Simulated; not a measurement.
# Levels of theory for the phonons of BaCS3 (built on the sites of a database entry of BaCO3), part 2 of 4

Aim: how much do the phonons of BaCS3 (built on the sites of a database entry of BaCO3) hang on the functional and the potentials, and what does each cost?

DFT PBEsol, scalar-relativistic, plane waves, PAW (the session's first sound run).

So far, highest optical mode at the zone centre (no LO-TO term) (cm⁻¹): step 5 (a first phonon run) 906.

The structure was built from a prototype and need not be the compound's stable phase.

**7. Phonons at this level, cutoff 420 eV, level PBEsol, PAW**

Phonons at the base level, against which the other rungs are read.

File input.yaml:

```yaml
crystal:
  lattice:
    - [3.239100286, 1.8700954221, 3.0470893306]
    - [-3.239100286, 1.8700954221, 3.0470893306]
    - [0.0, -3.7401908441, 3.0470893306]
  atoms:
    - { symbol: Ba, position: [0.1057380878, 0.1057380878, 0.1057380878] }
    - { symbol: C, position: [0.4513798268, 0.4513798268, 0.4513798268] }
    - { symbol: S, position: [0.1386496981, 0.5961166836, 0.5961166836] }
    - { symbol: S, position: [0.5961166836, 0.1386496981, 0.5961166836] }
    - { symbol: S, position: [0.5961166836, 0.5961166836, 0.1386496981] }
kpoints:
  mp_grid: { grid: [8, 8, 8] }
hamiltonian:
  xc: pbesol
scf:
  occupations: { method: fixed }
output:
  eigenvalues: true
phonons:
  method: dfpt
  dielectric: true
  rigid_motions: translations
```

Command:

```
$ dft run input.yaml --threads 8 --pin off --max-ram 14336MiB --backend cpu --events-out ev --progress --plain --runs-dir out
```

Numbers of over 12 decimals in the logs are rounded to 6 here.

Output:

```text
[...]
Crystal: 5 atoms, lattice volume = 110.745 Å³
Basis set: ecut = 420 eV, 2165 PW (Γ), exchange–correlation on 72×72×72 points (8 copies of the dense FFT grid, shifted against one another)
Bands: 21, of which v1, the nominal top of the filled ones, is band 16 counted from 1 (15 counted from 0)
Symmetry: 6 space group operations
k-points: 260 of 512 (irreducible under 1 space group operation, time reversal used)
[...]
SCF iter   1: F=—  HF=-8767.756086 eV  |F-HF|=—  |Δ(HF+E_count)|=         —  Δρ=5.03e-3  dr2=3.90e-2  ethr=1.77e-3  ⟨swp⟩=4.8  Hψ=25752  notcnv=0  defer=738
[...]
SCF iter   9: F=-8767.744937 eV  HF=-8767.744937 eV  |F-HF|=1.09e-11  |Δ(HF+E_count)|=  2.98e-10  Δρ=1.04e-7  dr2=1.42e-11  ethr=1.00e-12  ⟨swp⟩=12.9  Hψ=45010  notcnv=0
SCF 1 converged in 9 iterations: F = -8767.744937 eV  dr2 = 1.42e-11
[...]
Bands: 17, of which v1, the nominal top of the filled ones, is band 16 counted from 1 (15 counted from 0)
k-points: 60 of 512 (time reversal used)
[...]
Eigensolver: Dense (60 Hₖ)
SCF iter   1: F=—  HF=-8767.739574 eV  |F-HF|=—  |Δ(HF+E_count)|=         —  Δρ=9.43e-5  dr2=2.27e-6  ethr=1.00e-1
[...]
SCF iter   3: F=-8767.739576 eV  HF=-8767.739576 eV  |F-HF|=2.54e-8  |Δ(HF+E_count)|=   6.54e-7  Δρ=9.70e-6  dr2=7.58e-8  ethr=1.80e-9
SCF 1 converged in 3 iterations: F = -8767.739576 eV  dr2 = 7.58e-8
[...]
SCF converged after 9 iterations
Free energy (F): -8767.744937 eV
[...]
Internal energy: -8767.744937 eV  (E = F + TS)
E sigma→0 (E₀):  -8767.744937 eV
Fermi energy:    6.737913 eV
[...]
--- Band table (eV; the first three rows and the last of 260) ---
  k-point 0: bands = [... 12 lower, 4.3963, 5.7165, 5.7165, 5.9798, 8.1979, 9.1461, 9.1461, 9.2093, ... 1 higher]
  k-point 1: bands = [... 12 lower, 4.4445, 5.5577, 5.5886, 5.8750, 8.1991, 9.2304, 9.3903, 9.4009, ... 1 higher]
  k-point 2: bands = [... 12 lower, 4.4524, 5.2802, 5.3423, 5.6254, 8.2700, 9.5050, 9.8745, 10.0589, ... 1 higher]
  k-point 259: bands = [... 12 lower, 4.8288, 6.2054, 6.2054, 6.7379, 7.4287, 9.3914, 10.9078, 10.9078, ... 1 higher]
[...]
ASR residual: 5.564e-5 → 0.000e0 eV/Å²; symmetrization residual: 1.175e-6 eV/Å²
  ASR residual per site (eV/Å²): 5.56e-5 4.17e-5 4.10e-5 4.10e-5 4.10e-5
[...]
ε∞ (high-frequency dielectric tensor):
        7.012194     0.000000     0.000000
        0.000000     7.012194    -0.000000
        0.000000    -0.000000     4.542253
  ε⁰ (static dielectric tensor: ions relaxed, cell fixed):
       13.204450     0.000000    -0.000000
        0.000000    13.204450     0.000000
       -0.000000     0.000000    21.807701
  ε⁰ − ε∞ (ionic part):
        6.192255     0.000000    -0.000000
        0.000000     6.192255     0.000000
       -0.000000     0.000000    17.265447
[...]
Born effective charges Z* (e; rows j = field, columns β = displacement):
    site 0:
         3.05147    0.00000    0.00000
         0.00000    3.05147   -0.00000
         0.00000   -0.00000    2.67916
    site 1:
         2.83898    0.00000    0.00000
         0.00000    2.83898   -0.00000
         0.00000   -0.00000   -0.96288
    site 2:
        -2.32000   -0.61750    0.16074
        -0.61750   -1.60697    0.09280
         0.24544    0.14171   -0.57209
    site 3:
        -2.32000    0.61750   -0.16074
         0.61750   -1.60697    0.09280
        -0.24544    0.14171   -0.57209
    site 4:
        -1.25045   -0.00000   -0.00000
        -0.00000   -2.67652   -0.18561
        -0.00000   -0.28341   -0.57209
  Z* charge neutrality: 2.810e-3 e pre-enforcement
[...]
optical modes at Γ without the LO–TO term, one row a degenerate level:
      ω (cm⁻¹)  modes    IR ((D/Å)²/amu)
         54.52      1             2.6511
        107.66      2             6.3093
        123.27      2             0.5799
        129.49      1             0.0000
        300.90      2             0.4471
        489.20      1             0.5313
        524.54      1             0.6843
        906.29      2            45.6704
  optical modes at Γ + LO–TO along q̂ = [1.0000, 0.0000, 0.0000]:
      ω (cm⁻¹)  modes    IR ((D/Å)²/amu)
         54.52      1             2.6511
        107.66      1             3.1546
        121.33      1             0.0821
        123.27      1             0.2900
        129.49      1             0.0000
        144.11      1             2.8274
        300.90      1             0.2235
        301.95      1             0.2390
[...]
optical modes at Γ + LO–TO along q̂ = [0.0000, 1.0000, 0.0000]:
      ω (cm⁻¹)  modes    IR ((D/Å)²/amu)
[...]
489.20      1             0.5313
        524.54      1             0.6843
        906.29      1            22.8352
        940.64      1            23.3548
  optical modes at Γ + LO–TO along q̂ = [0.0000, 0.0000, 1.0000]:
      ω (cm⁻¹)  modes    IR ((D/Å)²/amu)
        107.66      2             6.3093
        118.24      1             2.5402
        123.27      2             0.5799
        129.49      1             0.0000
        300.90      2             0.4471
        491.41      1             0.4893
        527.60      1             0.8372
        906.29      2            45.6704
```

The job ended after 65 s (8 threads of Intel Xeon 6975P-C (Granite Rapids), shared host; peak memory 2.9 GiB).

Numbers from this step:

```
sum-rule residual before enforcement                    : 5.56e-5 eV/Å²
miss of the charge sum rule                             : 0.002810 e
estimated error of the dielectric tensor                : 0.02141
estimated error of the Born charges                     : 0.01539 e
highest optical mode at the zone centre (no LO-TO term) : 906.3 cm⁻¹
lowest optical zone-centre mode                         : 54.52 cm⁻¹
mean high-frequency dielectric constant                 : 6.189
mean static dielectric constant                         : 16.07
```

Without the LO-TO term. Patterns of degenerate modes are one choice out of their space. The modes at Γ (shares of kinetic energy by element, %):

```
mode  frequency (cm⁻¹)  symmetry  Ba %  C %  S %
   1               0.0  acoustic    56    5   39
   2               0.0  acoustic    56    5   39
   3               0.0  acoustic    56    5   39
   4              54.5        A1    44    5   51
   5             107.7         E    35    6   58
   6             107.7         E    35    6   58
   7             123.3         E     8    2   91
   8             123.3         E     8    2   91
   9             129.5        A2     0    0  100
  10             300.9         E     1    4   95
  11             300.9         E     1    4   95
  12             489.2        A1     0   72   28
  13             524.5        A1     0   19   81
  14             906.3         E     0   83   17
  15             906.3         E     0   83   17
```

Displacements in mode 4 (54.5 cm⁻¹), the largest set to 1:
```
Ba1  0.00  0.00  0.78
C2   0.00  0.00 -0.88
S3   0.01  0.01 -1.00
S4  -0.01  0.01 -1.00
S5   0.00 -0.01 -1.00
```

Displacements in mode 6 (107.7 cm⁻¹), the largest set to 1:
```
Ba1  0.11  0.64  0.00
C2  -0.16 -0.93  0.00
S3  -0.33 -0.73  0.50
S4   0.01 -0.67  0.27
S5  -0.11 -1.00 -0.77
```

Optical modes at the zone centre, without and with the macroscopic field of the longitudinal modes; each column is sorted by frequency, so a row need not hold one and the same mode. Modes with and without the field, by row:

```
rank among optical modes  no field (cm⁻¹)  q along (1, 0, 0) (cm⁻¹)  q along (0, 0, 1) (cm⁻¹)
                       1             54.5                      54.5                     107.7
                       2            107.7                     107.7                     107.7
                       3            107.7                     121.3                     118.2
                       4            123.3                     123.3                     123.3
                       5            123.3                     129.5                     123.3
                       6            129.5                     144.1                     129.5
                       7            300.9                     300.9                     300.9
                       8            300.9                     301.9                     300.9
                       9            489.2                     489.2                     491.4
                      10            524.5                     524.5                     527.6
                      11            906.3                     906.3                     906.3
                      12            906.3                     940.6                     906.3
```

High-frequency dielectric tensor:

```
7.01 0.00 0.00
0.00 7.01 0.00
0.00 0.00 4.54
```

Born charge (rows field, columns displacement) (e), principal values of the symmetric part by kind of site:

```
atom  atoms with these values    low  middle   high   mean
 Ba1                        1   2.68    3.05   3.05   2.93
  C2                        1  -0.96    2.84   2.84   1.57
  S3                        3  -2.70   -1.25  -0.55  -1.50
```

In full for Ba1:

```
3.05 0.00 0.00
0.00 3.05 0.00
0.00 0.00 2.68
```

Transverse modes. Lines of the infrared spectrum (strongest = 100):

```
position (cm⁻¹)  label  relative intensity
             54     A1                 5.8
            108      E                  14
            123      E                 1.3
            130     A2                 0.0
            301      E                 1.0
            489     A1                 1.2
            524     A1                 1.5
            906      E                 100
```

The highest optical mode at Γ without the field is now 906.3 cm⁻¹, +0.1 cm⁻¹ against the first mesh.

The highest mode in this list at Γ, 906.3 cm⁻¹, is mostly motion of C (83 % of the kinetic energy). The principal values of the high-frequency dielectric tensor are 4.54, 7.01 and 7.01.

**8. Relaxation at the next level, cutoff 420 eV, level LDA, PAW**

LDA is the simplest rung. It overbinds, so a smaller cell is to be expected. The cell is relaxed at this level first, starting from the base cell; the level goes from PBEsol, PAW to LDA, PAW.

This step: DFT LDA, scalar-relativistic, plane waves, PAW.

input.yaml, as its differences from that of step 7:

```diff
@@ -14,3 +14,3 @@
 hamiltonian:
-  xc: pbesol
+  xc: lda
 scf:
@@ -18,6 +18,13 @@
 output:
+  forces: true
+  stress: true
   eigenvalues: true
-phonons:
-  method: dfpt
-  dielectric: true
-  rigid_motions: translations
+  write_density: true
+  write_potential: true
+  elf: true
+  volumetric_format: npy
+relax:
+  adjacent_minimum: "off"
+  f_tol: 0.001
+  max_steps: 60
+  cell: { stress_tol: 0.01 }
```

Output:

```text
[...]
Crystal: 5 atoms, lattice volume = 110.745 Å³
Basis set: ecut = 420 eV, 2165 PW (Γ)
Bands: 21, of which v1, the nominal top of the filled ones, is band 16 counted from 1 (15 counted from 0)
Symmetry: 6 space group operations
[...]
k-points: 65 of 512 (time reversal used)
[...]
cell:  # Å, volume = 105.1129 Å³
    - [3.201522, 1.848399, 2.960414]
    - [-3.201522, 1.848399, 2.960414]
    - [-2.9100443041038044e-18, -3.696799, 2.960414]
  atoms:
    - { symbol: Ba, position: [0.099426, 0.099426, 0.099426] }
    - { symbol: C, position: [0.453002, 0.453002, 0.453002] }
    - { symbol: S, position: [0.138254, 0.598660, 0.598660] }
    - { symbol: S, position: [0.598660, 0.138254, 0.598660] }
    - { symbol: S, position: [0.598660, 0.598660, 0.138254] }
[key lines of the parts left out:]
SCF converged after 7 iterations
Free energy (F): -8634.938303 eV
Fermi energy:    7.244921 eV
P = ⅓ Tr σ = -0.0080 GPa (-0.080 kbar)
```

Run time: 22 s. Hardware: 8 threads; peak memory 0.59 GiB; 2.1 min of CPU time.

Relaxation path:

```
step  energy less that of the first step (eV)  largest force component (eV/Å)  pressure (GPa)  volume (Å³)
   1                                   0.0000                          0.1971           -2.02       110.75
   2                                  -0.0207                          0.1981            0.45       103.81
   3                                  -0.0158                          0.5376           -0.01       105.34
   4                                  -0.0304                          0.0668            0.04       105.44
   5                                  -0.0320                          0.0304            0.05       105.19
   6                                  -0.0322                          0.0198            0.00       105.27
   7                                  -0.0324                          0.0075           -0.01       105.22
   8                                  -0.0324                          0.0427            0.00       105.17
   9                                  -0.0325                          0.0036            0.00       105.19
  10                                  -0.0325                          0.0003            0.00       105.17
 11*                                  -0.0306                          0.0004           -0.02       105.17
  12                                  -0.0306                          0.0002           -0.01       105.11
 13*                                  -0.0306                          0.0002           -0.01       105.11
```

Relaxation steps marked * repeat the geometry before them on a plane-wave basis chosen anew for their cell, so energy and pressure can jump there. Relaxation steps 3, 8 were tried and not accepted.

The run keeps the 6 symmetry operations that it works with, so distortions that break them were not tested.

```
conventional cell, symmetrised  before  after  change
                         a (Å)   6.478  6.403  -1.2 %
                         b (Å)   6.478  6.403  -1.2 %
                         c (Å)   9.141  8.881  -2.8 %
              volume (Å³/atom)   22.15  21.02  -5.1 %
```

The atoms that moved most (Å, as changes of fractional coordinates times the final cell):

```
atom      dx      dy      dz  length
 Ba1   0.000   0.000  -0.056   0.056
  S3  -0.009  -0.005   0.014   0.018
  S4   0.009  -0.005   0.014   0.018
  S5   0.000   0.011   0.014   0.018
  C2   0.000   0.000   0.014   0.014
```

Final coordinates:

```xyz
5
Lattice="3.2015 1.8484 2.9604 -3.2015 1.8484 2.9604 0.0000 -3.6968 2.9604" Properties=species:S:1:pos:R:3 pbc="T T T"
Ba    0.0000    0.0000    0.8830
C     0.0000    0.0000    4.0232
S    -1.4740   -0.8510    3.9539
S     1.4740   -0.8510    3.9539
S     0.0000    1.7020    3.9539
```

Numbers from this step:

* pressure: -0.008045 GPa
* gap on the k-mesh: 0.6057 eV
* volume per atom: 21.02 Å³
* direct gap on mesh: 0.6057 eV

Valence density in the ac plane of the cell as run, not the conventional one, at fractional y = 0.099, with atoms of Ba and S within 0.2 Å of it. It is the smooth field of the valence electrons, not physical close to the nuclei.

Ten even steps from '_' (0.0 e/Å³) to '@' (1.3 e/Å³), each cell a mean:
```
##@@@@**--..____________..--
::----::............______..
__________..::==++==::..____
__________::++%%%%##++::____
__________::**%%++**##--..__
__________::++##++##%%==..__
__________..--**##%%**--..__
____________..::--==--..____
====--::________......__..::
@@@@%%**::______________::++
%%**%%@@==..__________..--%%
##::++@@**..__________..==@@
@@##%%@@++..____________--##
```
Columns run along a (4.7 Å), rows up along c (4.7 Å). Atoms in or near the plane, at fractional coordinates: Ba at (0.10, 0.10), S at (0.60, 0.60).

ELF in the ac plane of the cell as run, not the conventional one, at fractional y = 0.099, with atoms of Ba and S within 0.2 Å of it. It is the smooth field of the valence electrons, not physical close to the nuclei.

Values, 13 rows by 14 columns, each cell a mean:
```
0.87 0.85 0.85 0.85 0.61 0.21 0.12 0.28 0.34 0.25 0.10 0.08 0.38 0.77
0.64 0.74 0.71 0.53 0.24 0.21 0.50 0.76 0.79 0.71 0.47 0.15 0.10 0.33
0.15 0.23 0.21 0.13 0.19 0.54 0.85 0.92 0.91 0.87 0.79 0.53 0.18 0.07
0.03 0.03 0.03 0.08 0.39 0.78 0.92 0.89 0.78 0.79 0.87 0.79 0.49 0.13
0.05 0.02 0.03 0.11 0.47 0.80 0.88 0.68 0.28 0.44 0.86 0.88 0.70 0.28
0.05 0.02 0.02 0.09 0.39 0.72 0.83 0.64 0.32 0.54 0.89 0.91 0.75 0.32
0.04 0.03 0.03 0.04 0.22 0.57 0.78 0.81 0.79 0.87 0.93 0.89 0.61 0.18
0.23 0.29 0.22 0.09 0.08 0.27 0.58 0.75 0.82 0.87 0.86 0.64 0.26 0.13
0.73 0.78 0.74 0.52 0.18 0.09 0.21 0.44 0.56 0.61 0.48 0.23 0.21 0.48
0.84 0.79 0.83 0.84 0.56 0.16 0.05 0.11 0.17 0.18 0.11 0.15 0.50 0.81
0.52 0.23 0.42 0.82 0.80 0.39 0.06 0.03 0.03 0.03 0.04 0.27 0.73 0.86
0.29 0.01 0.11 0.72 0.84 0.51 0.09 0.02 0.02 0.02 0.04 0.33 0.78 0.85
0.63 0.29 0.41 0.81 0.82 0.43 0.08 0.04 0.05 0.04 0.03 0.22 0.70 0.87
```
Columns run along a (4.7 Å), rows up along c (4.7 Å). Atoms in or near the plane, at fractional coordinates: Ba at (0.10, 0.10), S at (0.60, 0.60).

Electrostatic potential energy in the ac plane of the cell as run, not the conventional one, at fractional y = 0.099, with atoms of Ba and S within 0.2 Å of it. With pseudopotentials it is smooth inside the atoms' cores, unlike the true potential.

Ten even steps from '_' (-35 eV) to '@' (11 eV), each cell a mean:
```
--::::==**%%@@@@@@@@@@@@%%**
##****##%%@@@@@@@@@@@@@@@@%%
@@%%%%@@@@@@@@##**##%%@@@@@@
@@@@@@@@@@@@##::..::**%%@@@@
@@@@@@@@@@%%++__....::%%@@@@
@@@@@@@@@@@@++__....::##@@@@
@@@@@@@@@@@@%%==::::++%%@@@@
%%%%%%@@@@@@@@%%##%%%%@@@@@@
**++**##%%@@@@@@@@@@@@@@%%##
::..::==##%%@@@@@@@@@@@@##==
______..++%%@@@@@@@@@@%%**::
________==##@@@@@@@@@@%%++..
______..==%%@@@@@@@@@@%%**--
```
Columns run along a (4.7 Å; values clipped at the 3rd and 97th percentile), rows up along c (4.7 Å). Atoms in or near the plane, at fractional coordinates: Ba at (0.10, 0.10), S at (0.60, 0.60).

The volume is 21.02 Å³/atom, -5.1 % against the base level.

**9. Phonons at this level, cutoff 420 eV, level LDA, PAW**

Phonons at this level's own cell.

File input.yaml:

```yaml
crystal:
  lattice:
    - [3.2015217014, 1.8483994161, 2.9604142319]
    - [-3.2015217014, 1.8483994161, 2.9604142319]
    - [0.0, -3.6967988322, 2.9604142319]
  atoms:
    - { symbol: Ba, position: [0.0994255869, 0.0994255869, 0.0994255869] }
    - { symbol: C, position: [0.4530015592, 0.4530015592, 0.4530015592] }
    - { symbol: S, position: [0.1382539524, 0.5986599407, 0.5986599407] }
    - { symbol: S, position: [0.5986599407, 0.1382539524, 0.5986599407] }
    - { symbol: S, position: [0.5986599407, 0.5986599407, 0.1382539524] }
kpoints:
  mp_grid: { grid: [8, 8, 8] }
hamiltonian:
  xc: lda
scf:
  occupations: { method: fixed }
output:
  eigenvalues: true
phonons:
  method: dfpt
  dielectric: true
  rigid_motions: translations
```

Output:

```text
[...]
Crystal: 5 atoms, lattice volume = 105.113 Å³
Basis set: ecut = 420 eV, 2049 PW (Γ), exchange–correlation on 64×64×64 points (8 copies of the dense FFT grid, shifted against one another)
Bands: 21, of which v1, the nominal top of the filled ones, is band 16 counted from 1 (15 counted from 0)
Symmetry: 6 space group operations
k-points: 260 of 512 (irreducible under 1 space group operation, time reversal used)
[...]
ω (cm⁻¹)  modes    IR ((D/Å)²/amu)
[...]
optical modes at Γ + LO–TO along q̂ = [0.0000, 1.0000, 0.0000]:
      ω (cm⁻¹)  modes    IR ((D/Å)²/amu)
[...]
optical modes at Γ + LO–TO along q̂ = [0.0000, 0.0000, 1.0000]:
      ω (cm⁻¹)  modes    IR ((D/Å)²/amu)
[...]
301.98      2             0.4674
        491.01      1             0.6446
        533.99      1             0.8847
        912.93      2            49.8277
[key lines of the parts left out:]
SCF converged after 9 iterations
Free energy (F): -8634.938309 eV
Fermi energy:    7.244922 eV
```

It took 64 s on 8 threads; peak memory 2.8 GiB.

Without the LO-TO term. Patterns of degenerate modes are one choice out of their space. The modes at Γ (shares of kinetic energy by element, %):

```
mode  frequency (cm⁻¹)  symmetry  Ba %  C %  S %
   1               0.0  acoustic    56    5   39
   2               0.0  acoustic    56    5   39
   3               0.0  acoustic    56    5   39
   4              65.8        A1    44    5   51
   5             117.2         E    40    8   52
   6             117.2         E    40    8   52
   7             133.3         E     3    1   97
   8             133.3         E     3    1   97
   9             135.6        A2     0    0  100
  10             302.0         E     1    4   95
  11             302.0         E     1    4   95
  12             488.2        A1     0   76   24
  13             530.9        A1     0   14   86
  14             912.9         E     0   83   17
  15             912.9         E     0   83   17
```

The highest optical mode at the zone centre (no LO-TO term) is 912.9 cm⁻¹, +6.6 cm⁻¹ against the base run, at a volume -5.1 % from the base. Acoustic zeros apart, the lowest mode solved is real, 65.8 cm⁻¹.

(Continued in part 3 of 4.)

[Logs are printed without paths, hosts, clocks, repeated set-up lines and the standing remarks that a program may print on its own settings, such as how far it seeks lower states.]

[Hosts, paths, dates, database ids (printed as entryN), source tags and the programs' standing remarks are cut or masked in the printed files.]
